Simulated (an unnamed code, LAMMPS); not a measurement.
# A ladder of settings on liquid ethyl methyl carbonate at 300 K (120 atoms), part 2 of 3

Aim: see how far forces, energy, pressure and gap of liquid ethyl methyl carbonate at 300 K (120 atoms) move when the settings change, and what each change costs. A setting counts as converged where the r.m.s. difference of forces stays under 1 % of the r.m.s. force.

unnamed code; Kohn-Sham DFT, PBE+D3(BJ), PAW (set soft_2), plane waves.

The cell: 32 C, 24 O and 64 H. The network of contacts between molecules at the start is that of the classical potential that made the cell. The density was typed from a rule of thumb and may lie off the real one at this temperature. Only the Γ point is sampled in the main run, in a cell whose shortest periodic width is 11 Å.

So far. Step 4 (Functional RPBE+D3(BJ)): Forces differ from the reference by 91 meV/Å r.m.s., 10 % of their size; the pressure by +0.56 GPa and the gap by -0.0053 eV.

## 5. Cutoff 200 eV

The basis is cut, and this run measures the price in accuracy. It goes from 420 to 200 eV.

This step: Kohn-Sham DFT, PBE+D3(BJ), PAW (set soft_2), plane waves (unnamed code).

Contents of input.yaml:

```yaml
crystal:
  lattice:
    - [11.10443, 0.0, 0.0]
    - [0.0, 11.10443, 0.0]
    - [0.0, 0.0, 11.10443]
  atoms:
    [... the 120 atom lines of step 3 ...]
kpoints:
  mp_grid: { grid: [1, 1, 1] }
hamiltonian:
  xc: pbe
  dispersion: d3bj
scf:
  occupations: { method: fermi_dirac, width: 0.05 }
output:
  forces: true
  stress: true
  populations: true
  dos:
    method: { smearing: { sigma: 0.08 } }
    de: 0.1
    projected: { site_lists: { C: [C], H: [H], O: [O] } }
  eigenvalues: true
basis:
  ecutwfc: "200 eV"
```

On the command line:

```
$ dft run input.yaml --threads 4 --pin off --max-ram 8192MiB --backend cpu --events-out ev --progress --plain --runs-dir out
```

Numbers of over 12 decimals in the logs are rounded to 6 here.

Log:

```text
Warning: basis.ecutwfc = 200 eV is below the records' recommended 420 eV, and the density's cutoff is lower with it unless basis.ecutrho_ratio is high enough to keep the records' density cutoff: compare with a run at a higher cutoff
[...]
Crystal: 120 atoms, lattice volume = 1369.269 Å³
Basis set: ecut = 200 eV, 8733 PW (Γ), exchange–correlation on 108×108×108 points (8 copies of the dense FFT grid, shifted against one another)
Bands: 288, of which v1, the nominal top of the filled ones, is band 168 counted from 1 (167 counted from 0)
Symmetry: 1 space group operations
[...]
k-points: 1
[...]
SCF iter   1: F=—  HF=-22446.025391 eV  |F-HF|=—  |Δ(HF+E_count)|=         —  Δρ=8.57e-2  dr2=3.76e1  ethr=1.77e-3  ⟨swp⟩=5.0  Hψ=1149  notcnv=0  defer=96
[...]
SCF iter  11: F=-22432.683564 eV  HF=-22432.683564 eV  |F-HF|=2.57e-9  |Δ(HF+E_count)|=   3.37e-8  Δρ=7.14e-7  dr2=6.51e-9  ethr=2.98e-11  ⟨swp⟩=3.0  Hψ=628  notcnv=0
SCF 1 converged in 11 iterations: F = -22432.683564 eV  dr2 = 6.51e-9
[...]
SCF converged after 11 iterations
Free energy (F): -22432.683564 eV
[...]
Internal energy: -22432.683564 eV  (E = F + TS)
E sigma→0 (E₀):  -22432.683564 eV
Fermi energy:    0.720222 eV
[...]
--- Forces (eV/Å), atoms counted from 1 ---
  atom   1  C     -1.21583606    -2.29791988     2.17202476
  atom   2  C      2.99057572    -0.62842019    -1.23766282
  atom   3  O     -2.13553423     1.40255750    -1.39305705
  atom   4  C      2.27219764     0.85192262    -0.50951617
  atom   5  O     -2.09600991    -1.12929334     0.46512977
  atom   6  O      1.09257539    -2.46733566     2.80931461
  atom   7  C     -1.31516800     2.25028979    -2.58084306
  atom   8  H     -0.28158967    -0.31736740    -0.38960753
  atom   9  H      0.07736432    -0.15771728     0.26065080
  atom  10  H      1.13592732     1.50945718    -0.00441717
  atom  11  H     -0.24605637     0.11753744    -0.42610059
  atom  12  H     -0.50916696     0.83036250     0.55553947
  atom  13  H      0.06297044     0.28438785     0.32774349
  atom  14  H     -0.39346427     0.00835293    -0.40278389
[...]
atom 119  H      0.04831859     0.44606851     0.43051291
  atom 120  H      0.80581241     0.10820199    -0.43387362
  max |Σ_I F_I| component: 3.77e-4 eV/Å
--- Stress (GPa, compression-positive) ---
        0.376601      -0.862495       0.059936
       -0.862494       2.346430      -1.920406
        0.059936      -1.920406       2.672087
  P = ⅓ Tr σ = 1.7984 GPa (17.984 kbar)
--- Band table (eV) ---
[...]
--- Löwdin populations: 120 sites ---
  site symbol       q [e]
     0      C      4.4269
     1      C      4.0325
     2      O      6.3309
[...]
119      H      0.8025
  spilling = 0.013220 (of n_electrons = 336.000000)
```

It took 7.4 s on 4 threads of Arm Neoverse V2, shared host; peak memory 0.65 GiB; 26 s of CPU time.

The program notes that the cutoff lies under the one recommended for these potentials.

Forces differ from the reference by 845 meV/Å r.m.s., 94 % of their size, far over a tolerance of 1 %; the energy by +1923 meV/atom, the pressure by +1.00 GPa and the gap by -0.12 eV. The setting is coarser than the default on purpose.

## 6. Support functions medium

With localised support functions most steps grow linearly with size, though the diagonalisation grows faster unless the density matrix is cut; this run measures error and cost at this size. Besides, the program derives a nominal cutoff of 464 eV for this run, against the reference's 420.

This step: Kohn-Sham DFT, PBE+D3(BJ), PAW (set soft_2), localised support functions (medium) (unnamed code).

input.yaml, the sections that differ from step 5:

```yaml
scf:
  occupations: { method: fermi_dirac, width: 0.05 }
  eigensolver: { kind: { support_functions: { accuracy: medium } } }
  max_iter: 150
output:
  forces: true
  stress: true
  populations: true
  dos:
    method: { smearing: { sigma: 0.1 } }
    de: 0.1
    projected: { site_lists: { C: [C], H: [H], O: [O] } }
  eigenvalues: true
# crystal, kpoints, hamiltonian: as in step 5
# basis: removed
```

Log:

```text
Warning: scf.eigensolver.kind.support_functions: disabling space-group detection — the functions' gradient is summed over unrotated k-points, so no spatial operation reduces the k-mesh or symmetrises the density; time reversal is kept, so that k and −k are solved as one point where they differ and the mesh holds both, and exact exchange and, on two spinor components, a DFT+U term hold to it where the run has them: [...]
Warning: basis.ecutwfc = 464 eV, auto-derived: no grid that the accuracy of the support functions lays serves the files at the lower one that their records recommend; a deck with other species or settings can derive another value
settings of this run that can trade accuracy for cost: scf.eigensolver.kind.support_functions [...]
[...]
Crystal: 120 atoms, lattice volume = 1369.269 Å³
Basis set: ecut = 464 eV, 31103 PW (Γ), exchange–correlation on 180×180×180 points (8 copies of the dense FFT grid, shifted against one another)
Bands: 202, of which v1, the nominal top of the filled ones, is band 168 counted from 1 (167 counted from 0)
Symmetry: 1 space group operations
k-points: 1
[...]
SCF iter   1: F=—  HF=-22712.603446 eV  |F-HF|=—  |Δ(HF+E_count)|=         —  Δρ=1.12e-1  dr2=1.96e2  ethr=1.00e-1
[...]
SCF iter  13: F=—  HF=-22663.885081 eV  |F-HF|=—  |Δ(HF+E_count)|=   6.91e-4  Δρ=1.78e-5  dr2=6.75e-6  ethr=5.92e-9  κ⁻¹=1.5e-4(r=7)
SCF iter  14: F=-22663.886268 eV  HF=-22663.886268 eV  |F-HF|=6.40e-7  |Δ(HF+E_count)|=   1.19e-3  Δρ=8.00e-6  dr2=1.25e-6  ethr=2.01e-9
SCF 1 converged in 14 iterations: F = -22663.895223 eV  dr2 = 1.25e-6
[...]
output.dos: on the support functions the solved levels are converged up to 4.507 eV from the Fermi level, so that the curves end at 3.903 eV, below the run's highest bands: a larger scf.n_extra_bands or scf.max_iter (beside forces or a stress its default or more) can extend them
SCF converged after 14 iterations
Stability not checked: this state was not tested for a lower state beside it, because the mixer in use, unlike msr1, does not test its closes by its own steps (another_mixer; see scf.mixing.algorithm and scf.lower_state_search)
Free energy (F): -22663.895223 eV
[...]
Internal energy: -22663.895223 eV  (E = F + TS)
E sigma→0 (E₀):  -22663.895223 eV
Fermi energy:    0.681575 eV
[...]
Σ components = -22663.895223   (vs F -22663.895223, Δ=0.00e0)
--- Forces (eV/Å), atoms counted from 1 ---
  atom   1  C     -1.02047068    -1.45053929     1.56410406
  atom   2  C      1.32028633    -1.67874499    -1.28705875
  atom   3  O     -0.75823918     1.98441349    -1.35199594
  atom   4  C     -0.52642907    -1.74795934     0.43328050
[...]
atom 120  H      0.86820482     0.06148925    -0.34630536
  max |Σ_I F_I| component: 5.29e-4 eV/Å
--- Stress (GPa, compression-positive) ---
       -0.095864      -0.187117      -0.182005
       -0.187117       0.975483      -1.180180
       -0.182005      -1.180179       1.412607
  P = ⅓ Tr σ = 0.7641 GPa (7.641 kbar)
--- Band table (eV) ---
[...]
--- Löwdin populations: 120 sites ---
  site symbol       q [e]
     0      C      4.4246
     1      C      4.0570
     2      O      6.2891
[...]
119      H      0.7989
  spilling = 0.013635 (of n_electrons = 336.000000)
[...]
```

Run time: 2.5 min. Hardware: 4 threads; peak memory 3.5 GiB; 9.5 min of CPU time.

The program notes that the band table was not solved further than the SCF left it and it switched symmetry off.

Keys that differ from the reference: support_functions.accuracy = "medium" and scf.max_iter = 150.

Forces differ from the reference by 5.8 meV/Å r.m.s., 0.65 % of their size, within a tolerance of 1 %; the energy by -4.3 meV/atom and the pressure by -0.036 GPa. It took 2.5 min and 14 cycles; the reference's time can't be set against it, since the two runs asked for unlike analyses.

## 7. Own harder PAW set (930 eV)

Another set of potentials is tried, to see how much of the result hangs on them. Both sets freeze the same number of core electrons. Besides, the cutoff goes from 420 to 930 eV.

This step: Kohn-Sham DFT, PBE+D3(BJ), PAW (dft set), plane waves (unnamed code).

input.yaml, the sections that differ from step 6:

```yaml
hamiltonian:
  xc: pbe
  dispersion: d3bj
  pseudopotentials: { kind: paw, source: dft }
scf:
  occupations: { method: fermi_dirac, width: 0.05 }
output:
  forces: true
  stress: true
  populations: intrinsic
  dos:
    method: { smearing: { sigma: 0.08 } }
    de: 0.1
    projected: { site_lists: { C: [C], H: [H], O: [O] } }
  eigenvalues: true
# crystal, kpoints: as in step 6
```

Log:

```text
[...]
Crystal: 120 atoms, lattice volume = 1369.269 Å³
Basis set: ecut = 930 eV, 88327 PW (Γ), exchange–correlation on 250×250×250 points (8 copies of the dense FFT grid, shifted against one another)
Bands: 288, of which v1, the nominal top of the filled ones, is band 168 counted from 1 (167 counted from 0)
Symmetry: 1 space group operations
[...]
k-points: 1
[...]
SCF iter   1: F=—  HF=-22739.712565 eV  |F-HF|=—  |Δ(HF+E_count)|=         —  Δρ=1.17e-1  dr2=2.13e2  ethr=3.10e-3  ⟨swp⟩=6.0  Hψ=1465  notcnv=0  defer=38
[...]
SCF iter  12: F=—  HF=-22663.661970 eV  |F-HF|=—  |Δ(HF+E_count)|=   7.24e-7  Δρ=5.05e-6  dr2=3.09e-7  ethr=7.13e-10  ⟨swp⟩=2.0  Hψ=341  notcnv=0  defer=113
SCF iter  13: F=-22663.661970 eV  HF=-22663.661970 eV  |F-HF|=1.21e-8  |Δ(HF+E_count)|=   6.35e-8  Δρ=1.47e-6  dr2=2.96e-8  ethr=2.98e-11  ⟨swp⟩=21.0  Hψ=2559  notcnv=0
SCF 1 converged in 13 iterations: F = -22663.661970 eV  dr2 = 2.96e-8
[...]
SCF converged after 13 iterations
Free energy (F): -22663.661970 eV
[...]
Internal energy: -22663.661970 eV  (E = F + TS)
E sigma→0 (E₀):  -22663.661970 eV
Fermi energy:    0.682732 eV
[...]
Σ components = -22663.661970   (vs F -22663.661970, Δ=0.00e0)
--- Forces (eV/Å), atoms counted from 1 ---
  atom   1  C     -1.01826249    -1.44596551     1.55899573
  atom   2  C      1.33532691    -1.68677099    -1.27392014
  atom   3  O     -0.77793420     1.98350482    -1.35777925
  atom   4  C     -0.51793266    -1.74502413     0.43107487
[...]
atom 120  H      0.86574989     0.06638111    -0.35275629
  max |Σ_I F_I| component: 1.23e-4 eV/Å
--- Stress (GPa, compression-positive) ---
       -0.046772      -0.193959      -0.182400
       -0.193959       1.036934      -1.189610
       -0.182400      -1.189610       1.455579
  P = ⅓ Tr σ = 0.8152 GPa (8.152 kbar)
--- Band table (eV) ---
[...]
--- intrinsic populations: 120 sites ---
  site symbol       q [e]
     0      C      4.4734
     1      C      4.1115
     2      O      6.3561
[...]
119      H      0.8224
  spilling = -0.000000 (of n_electrons = 336.000000)
```

Run time: 50 s. Hardware: 4 threads; peak memory 4.5 GiB.

Keys that differ from the reference: hamiltonian.pseudopotentials.kind = "paw" and hamiltonian.pseudopotentials.source = "dft".

Forces differ from the reference by 9.7 meV/Å r.m.s., 1.1 % of their size. It took 50 s and 13 cycles; the reference's time can't be set against it, since the two runs asked for unlike analyses.

## 8. Dispersion D4

One dispersion term is swapped for another; the reference holds D3(BJ). Such a term doesn't depend on the density, so the levels stay.

This step: Kohn-Sham DFT, PBE+D4, PAW (set soft_2), plane waves (unnamed code).

input.yaml, the sections that differ from step 7:

```yaml
hamiltonian:
  xc: pbe
  dispersion: d4
output:
  forces: true
  stress: true
  populations: intrinsic
  dos:
    method: { smearing: { sigma: 0.1 } }
    de: 0.1
    projected: { site_lists: { C: [C], H: [H], O: [O] } }
  eigenvalues: true
# crystal, kpoints, scf: as in step 7
```

Log:

```text
[...]
Crystal: 120 atoms, lattice volume = 1369.269 Å³
Basis set: ecut = 420 eV, 26865 PW (Γ), exchange–correlation on 150×150×150 points (8 copies of the dense FFT grid, shifted against one another)
Bands: 288, of which v1, the nominal top of the filled ones, is band 168 counted from 1 (167 counted from 0)
Symmetry: 1 space group operations
[...]
k-points: 1
[...]
SCF iter   1: F=—  HF=-22663.230910 eV  |F-HF|=—  |Δ(HF+E_count)|=         —  Δρ=4.35e-3  dr2=2.75e-1  ethr=1.77e-3  ⟨swp⟩=6.0  Hψ=1325  notcnv=0  defer=20
[...]
SCF iter   9: F=—  HF=-22663.195796 eV  |F-HF|=—  |Δ(HF+E_count)|=   3.94e-7  Δρ=4.02e-6  dr2=2.11e-7  ethr=7.93e-10  ⟨swp⟩=2.0  Hψ=341  notcnv=0  defer=114
SCF iter  10: F=-22663.195796 eV  HF=-22663.195796 eV  |F-HF|=2.01e-8  |Δ(HF+E_count)|=   5.36e-9  Δρ=1.82e-6  dr2=4.20e-8  ethr=2.98e-11  ⟨swp⟩=14.0  Hψ=1734  notcnv=0
SCF 1 converged in 10 iterations: F = -22663.195796 eV  dr2 = 4.20e-8
[...]
SCF converged after 10 iterations
Free energy (F): -22663.195796 eV
[...]
Internal energy: -22663.195796 eV  (E = F + TS)
E sigma→0 (E₀):  -22663.195796 eV
Fermi energy:    0.682113 eV
[...]
Σ components = -22663.195796   (vs F -22663.195796, Δ=0.00e0)
--- Forces (eV/Å), atoms counted from 1 ---
  atom   1  C     -1.01900685    -1.44276996     1.55152785
  atom   2  C      1.30417232    -1.68130504    -1.29308273
  atom   3  O     -0.75840241     1.98733273    -1.35419638
  atom   4  C     -0.53906544    -1.75741428     0.43506201
[...]
atom 120  H      0.86355495     0.07106972    -0.35426738
  max |Σ_I F_I| component: 5.45e-5 eV/Å
--- Stress (GPa, compression-positive) ---
       -0.021275      -0.175482      -0.183174
       -0.175482       1.040570      -1.171145
       -0.183174      -1.171145       1.473534
  P = ⅓ Tr σ = 0.8309 GPa (8.309 kbar)
--- Band table (eV) ---
[...]
--- intrinsic populations: 120 sites ---
  site symbol       q [e]
     0      C      4.4894
     1      C      4.1290
     2      O      6.3445
[...]
119      H      0.8166
  spilling = -0.000000 (of n_electrons = 336.000000)
```

It took 15 s on 4 threads; peak memory 1.4 GiB.

Forces differ from the reference by 4.4 meV/Å r.m.s., 0.48 % of their size; the pressure by +0.031 GPa.

## 9. K-mesh 2×2×2

A denser mesh tests the sampling of the Brillouin zone.

This step: Kohn-Sham DFT, PBE+D3(BJ), PAW (set soft_2), plane waves (unnamed code).

input.yaml, the sections that differ from step 8:

```yaml
kpoints:
  mp_grid: { grid: [2, 2, 2] }
hamiltonian:
  xc: pbe
  dispersion: d3bj
output:
  forces: true
  stress: true
  populations: true
  dos:
    method: { smearing: { sigma: 0.15 } }
    de: 0.1
    projected: { site_lists: { C: [C], H: [H], O: [O] } }
  eigenvalues: true
# crystal, scf: as in step 8
```

Log:

```text
[...]
Crystal: 120 atoms, lattice volume = 1369.269 Å³
Basis set: ecut = 420 eV, 26865 PW (Γ), exchange–correlation on 150×150×150 points (8 copies of the dense FFT grid, shifted against one another)
Bands: 288, of which v1, the nominal top of the filled ones, is band 168 counted from 1 (167 counted from 0)
Symmetry: 1 space group operations
[...]
k-points: 8
[...]
SCF iter   1: F=—  HF=-22663.408756 eV  |F-HF|=—  |Δ(HF+E_count)|=         —  Δρ=4.35e-3  dr2=2.75e-1  ethr=1.77e-3  ⟨swp⟩=6.0  Hψ=10545  notcnv=0  defer=165
[...]
SCF iter   9: F=—  HF=-22663.372785 eV  |F-HF|=—  |Δ(HF+E_count)|=   4.00e-7  Δρ=4.02e-6  dr2=2.11e-7  ethr=8.02e-10  ⟨swp⟩=2.0  Hψ=2735  notcnv=0  defer=905
SCF iter  10: F=-22663.372785 eV  HF=-22663.372785 eV  |F-HF|=2.02e-8  |Δ(HF+E_count)|=   5.83e-9  Δρ=1.82e-6  dr2=4.21e-8  ethr=2.98e-11  ⟨swp⟩=14.0  Hψ=13939  notcnv=0
SCF 1 converged in 10 iterations: F = -22663.372785 eV  dr2 = 4.21e-8
[...]
SCF converged after 10 iterations
Free energy (F): -22663.372785 eV
[...]
Internal energy: -22663.372785 eV  (E = F + TS)
E sigma→0 (E₀):  -22663.372785 eV
Fermi energy:    0.726889 eV
[...]
Σ components = -22663.372785   (vs F -22663.372785, Δ=0.00e0)
--- Forces (eV/Å), atoms counted from 1 ---
  atom   1  C     -1.01821658    -1.44142363     1.55329248
  atom   2  C      1.31125081    -1.68697725    -1.28396385
  atom   3  O     -0.76007967     1.98440855    -1.35087012
  atom   4  C     -0.53791100    -1.75735773     0.43562164
[...]
atom 120  H      0.86384830     0.06595486    -0.35472074
  max |Σ_I F_I| component: 5.50e-5 eV/Å
--- Stress (GPa, compression-positive) ---
       -0.060311      -0.182556      -0.185642
       -0.182556       1.007283      -1.174022
       -0.185642      -1.174022       1.442722
  P = ⅓ Tr σ = 0.7966 GPa (7.966 kbar)
--- Band table (eV; the first three rows and the last of 8) ---
[...]
--- Löwdin populations: 120 sites ---
  site symbol       q [e]
     0      C      4.4248
     1      C      4.0569
     2      O      6.2894
[...]
119      H      0.7989
  spilling = 0.013630 (of n_electrons = 336.000000)
```

It took 2 min on 4 threads; peak memory 7.1 GiB.

Forces differ from the reference by 0.87 meV/Å r.m.s., 0.096 % of their size, well within a tolerance of 1 %; the energy by +0.093 meV/atom. It took 2 min and 10 cycles; the reference's time can't be set against it, since the two runs asked for unlike analyses.

## 10. Other settings

Changed here: basis.ecutwfc = "400 eV", scf.mixing.algorithm = "anderson", scf.mixing.beta = 0.3 and scf.mixing.ndim = 2.

input.yaml, the sections that differ from step 9:

```yaml
kpoints:
  mp_grid: { grid: [1, 1, 1] }
scf:
  occupations: { method: fermi_dirac, width: 0.05 }
  mixing: { algorithm: anderson, beta: 0.3, ndim: 2 }
output:
  forces: true
  stress: true
  populations: intrinsic
  dos:
    method: { smearing: { sigma: 0.08 } }
    de: 0.1
    projected: { site_lists: { C: [C], H: [H], O: [O] } }
  eigenvalues: true
basis:
  ecutwfc: "400 eV"
# crystal, hamiltonian: as in step 9
```

Log:

```text
[...]
Crystal: 120 atoms, lattice volume = 1369.269 Å³
Basis set: ecut = 400 eV, 24837 PW (Γ), exchange–correlation on 150×150×150 points (8 copies of the dense FFT grid, shifted against one another)
Bands: 288, of which v1, the nominal top of the filled ones, is band 168 counted from 1 (167 counted from 0)
Symmetry: 1 space group operations
[...]
k-points: 1
[...]
SCF iter   1: F=—  HF=-22663.012408 eV  |F-HF|=—  |Δ(HF+E_count)|=         —  Δρ=4.37e-3  dr2=2.74e-1  ethr=1.77e-3  ⟨swp⟩=6.0  Hψ=1326  notcnv=0  defer=18
[...]
SCF iter  16: F=—  HF=-22662.977621 eV  |F-HF|=—  |Δ(HF+E_count)|=   1.36e-7  Δρ=4.01e-6  dr2=1.70e-7  ethr=1.20e-10  ⟨swp⟩=1.0  Hψ=174  notcnv=0  defer=114  κ⁻¹=1.0e0(r=1)
SCF iter  17: F=-22662.977621 eV  HF=-22662.977621 eV  |F-HF|=9.14e-9  |Δ(HF+E_count)|=   4.22e-8  Δρ=2.63e-6  dr2=8.85e-8  ethr=2.98e-11  ⟨swp⟩=13.0  Hψ=1584  notcnv=0
SCF 1 converged in 17 iterations: F = -22662.977621 eV  dr2 = 8.85e-8
[...]
SCF converged after 17 iterations
[...]
Free energy (F): -22662.977621 eV
[...]
Internal energy: -22662.977621 eV  (E = F + TS)
E sigma→0 (E₀):  -22662.977621 eV
Fermi energy:    0.682050 eV
[...]
Σ components = -22662.977621   (vs F -22662.977621, Δ=0.00e0)
--- Forces (eV/Å), atoms counted from 1 ---
  atom   1  C     -1.01748683    -1.43805466     1.54865275
  atom   2  C      1.30451410    -1.69138796    -1.28373985
  atom   3  O     -0.75839181     1.98302032    -1.35119704
  atom   4  C     -0.54131748    -1.75957690     0.43813309
[...]
atom 120  H      0.86078092     0.07054971    -0.36030608
  max |Σ_I F_I| component: 1.10e-4 eV/Å
--- Stress (GPa, compression-positive) ---
       -0.043227      -0.180848      -0.187296
       -0.180847       1.022880      -1.169534
       -0.187296      -1.169534       1.452708
  P = ⅓ Tr σ = 0.8108 GPa (8.108 kbar)
--- Band table (eV) ---
[...]
--- intrinsic populations: 120 sites ---
  site symbol       q [e]
     0      C      4.4896
     1      C      4.1290
     2      O      6.3447
[...]
119      H      0.8165
  spilling = -0.000000 (of n_electrons = 336.000000)
```

It took 16 s on 4 threads; peak memory 1.3 GiB; 61 s of CPU time.

Forces differ from the reference by 3.8 meV/Å r.m.s., 0.43 % of their size, within a tolerance of 1 %; the energy by +3.4 meV/atom.

(Continued in part 3 of 3.)

[Logs are printed without paths, hosts, clocks, repeated set-up lines and the standing remarks that a program may print on its own settings, such as how far it seeks lower states.]

[Hosts, paths, dates, database ids (printed as entryN), source tags and the programs' standing remarks are cut or masked in the printed files.]
